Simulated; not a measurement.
Records of electronic-structure calculations.

```cif
data_rbh
_symmetry_space_group_name_H-M 'P6_3/mmc'
_symmetry_Int_Tables_number 194
_cell_length_a 4.0719
_cell_length_b 4.0719
_cell_length_c 7.2362
_cell_angle_alpha 90.000
_cell_angle_beta 90.000
_cell_angle_gamma 120.000
_cell_volume 103.90
loop_
_atom_site_label
_atom_site_type_symbol
_atom_site_symmetry_multiplicity
_atom_site_Wyckoff_symbol
_atom_site_fract_x
_atom_site_fract_y
_atom_site_fract_z
_atom_site_occupancy
Rb1 Rb 2 a 0.00000 0.00000 0.00000 1
H1 H 2 c 0.33333 0.66667 0.25000 1
_calc_subject 'RbH (model cell, started as NiAs type): phonons and vibrational spectra'
_calc_method 'DFT PBEsol, scalar-relativistic, plane waves, PAW'
_calc_program 'unnamed code'
_calc_settings_of_one_run 'cutoff 420 eV, 6×6×4 k-mesh, 2×2×1 q-mesh, fixed occupations'
_calc_cost '5 runs, 50 s in all on 4 threads of AMD EPYC 9R45, shared host (the runs of this entry)'
_calc_notes 'The structure was built from a prototype and need not be the compound’s stable phase. The program’s warnings: phonon interpolation lacks quadrupole term. The q mesh is too sparse to interpolate, so only the solved wavevectors are given. The program warns that the interpolation holds no quadrupole term, so branches close to Γ can be off in this crystal. The starting cell was built on a prototype and not taken from a measurement, so the phase need not exist. With the macroscopic field of the longitudinal modes the top of the zone-centre spectrum lies at 741 cm⁻¹, against 738 cm⁻¹ without it. These are harmonic frequencies at zero temperature: anharmonic shifts, linewidths and thermal expansion are left out.'
_calc_space_group_after_relaxation_within_0p01_a 'P6_3/mmc'
_calc_volume_per_atom '26.0 Å³'
_calc_gap_on_the_k_mesh '2.73 eV'
_calc_highest_optical_mode_at_the_zone_centre_no_lo_to_term '738 cm⁻¹'
_calc_top_of_the_zone_centre_spectrum_with_the_field '741 cm⁻¹'
_calc_lowest_optical_zone_centre_mode '36.1 cm⁻¹'
_calc_mean_high_frequency_dielectric_constant '2.96'
_calc_mean_static_dielectric_constant '8.55'
_calc_largest_born_charge_third_of_the_trace '1.03 e'
_calc_lowest_mode_on_the_q_mesh_acoustic_modes_at_gamma_apart '36.1 cm⁻¹'
_calc_imaginary_modes_on_the_2x2x1_q_mesh 'none'
```

[Logs are printed without paths, hosts, clocks, repeated set-up lines and the standing remarks that a program may print on its own settings, such as how far it seeks lower states.]

[Hosts, paths, dates, database ids (printed as entryN), source tags and the programs' standing remarks are cut or masked in the printed files.]
